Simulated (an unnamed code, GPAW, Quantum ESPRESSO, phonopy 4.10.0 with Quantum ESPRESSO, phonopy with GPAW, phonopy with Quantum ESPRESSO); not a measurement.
## Ag3IO (Pm-3m): frozen phonons in the unit cell: force constants by phonopy, Quantum ESPRESSO LDA (own cell)

phonopy 4.10.0 with Quantum ESPRESSO 7.5; DFT LDA, scalar-relativistic, plane waves, JTH PAW pseudopotentials.

The structure was built from a prototype and need not be the compound's stable phase.

Symmetry: Pm-3m, No. 221, cubic system. The conventional cell has a = 4.484 Å, b = 4.484 Å, c = 4.484 Å, α = 90.00°, β = 90.00°, γ = 90.00°. Nearest to I lie 12 Ag at 3.17 Å. Nearest to O lie 6 Ag at 2.24 Å. Nearest to Ag lie 2 O at 2.24 Å and 4 I at 3.17 Å and 8 Ag at 3.17 Å. Farther neighbours and most contacts between anions are not listed.

Worked out from the results:

```
highest optical zone-centre mode (no LO-TO term) : 361.3 cm⁻¹
lowest optical zone-centre mode                  : -74.71 cm⁻¹
```

No LO-TO term; unit eigenvectors of the mass-weighted matrix. Modes at Γ, with each element's share of the kinetic energy (negative means imaginary):

| mode | frequency (cm⁻¹) | symmetry | I % | O % | Ag % |
| --- | --- | --- | --- | --- | --- |
| 1 | -74.7 | T1u | 5 | 15 | 80 |
| 2 | -74.7 | T1u | 5 | 15 | 80 |
| 3 | -74.7 | T1u | 5 | 15 | 80 |
| 4 | -10.2 | T2u | 0 | 0 | 100 |
| 5 | -10.2 | T2u | 0 | 0 | 100 |
| 6 | -10.2 | T2u | 0 | 0 | 100 |
| 7 | 0.0 | T1u | 27 | 3 | 69 |
| 8 | 0.0 | T1u | 27 | 3 | 69 |
| 9 | 0.0 | T1u | 27 | 3 | 69 |
| 10 | 66.4 | T1u | 68 | 0 | 32 |
| 11 | 66.4 | T1u | 68 | 0 | 32 |
| 12 | 66.4 | T1u | 68 | 0 | 32 |
| 13 | 361.3 | T1u | 0 | 81 | 18 |
| 14 | 361.3 | T1u | 0 | 81 | 18 |
| 15 | 361.3 | T1u | 0 | 81 | 18 |

Displacements in mode 2 (-74.7 cm⁻¹), the largest set to 1:
```
I1   0.00  0.02 -0.21
O2  -0.02 -0.08  1.00
Ag3  0.01  0.03  0.76
Ag4  0.01 -0.06 -0.33
Ag5 -0.02  0.03 -0.33
```

Displacements in mode 12 (66.4 cm⁻¹), the largest set to 1:
```
I1   0.02  0.54  1.00
O2   0.00  0.08  0.15
Ag3 -0.01 -0.28 -0.17
Ag4 -0.01 -0.09 -0.52
Ag5  0.00 -0.28 -0.52
```

The lowest optical mode at Γ is imaginary, 75i cm⁻¹.

What was run to get this?

The system, level and task follow from the heading and the kind of results. Meshes, cutoffs and thresholds can't be read from the results; these are the ones that the run used.

Input file phonons.py:

```python
import numpy as np
import phonopy

ph = phonopy.load('phonopy_disp.yaml', produce_fc=False, is_nac=False)
f = np.load('forces.npy')
ph.forces = f - f.mean(axis=1, keepdims=True)
ph.produce_force_constants()
ph.symmetrize_force_constants()
ph.run_qpoints([[0, 0, 0]])
print('THz', np.round(ph.qpoints.frequencies[0], 3))
ph.set_irreps([0, 0, 0], degeneracy_tolerance=0.05)
ph.show_irreps()
```

The run is started by

```
python phonons.py
```

Cost of the run (Quantum ESPRESSO, forces on displaced supercells, LDA, Ag3IO, 5 atoms, k-mesh 8×8×8, supercell 1×1×1): 3 min of wall time on 4 threads of Arm Neoverse V1, shared host.

[Host names and launcher messages were left out of these logs when they were recorded.]

[Logs are printed without paths, hosts, clocks, repeated set-up lines and the standing remarks that a program may print on its own settings, such as how far it seeks lower states.]

[Hosts, paths, dates, database ids (printed as entryN), source tags and the programs' standing remarks are cut or masked in the printed files.]
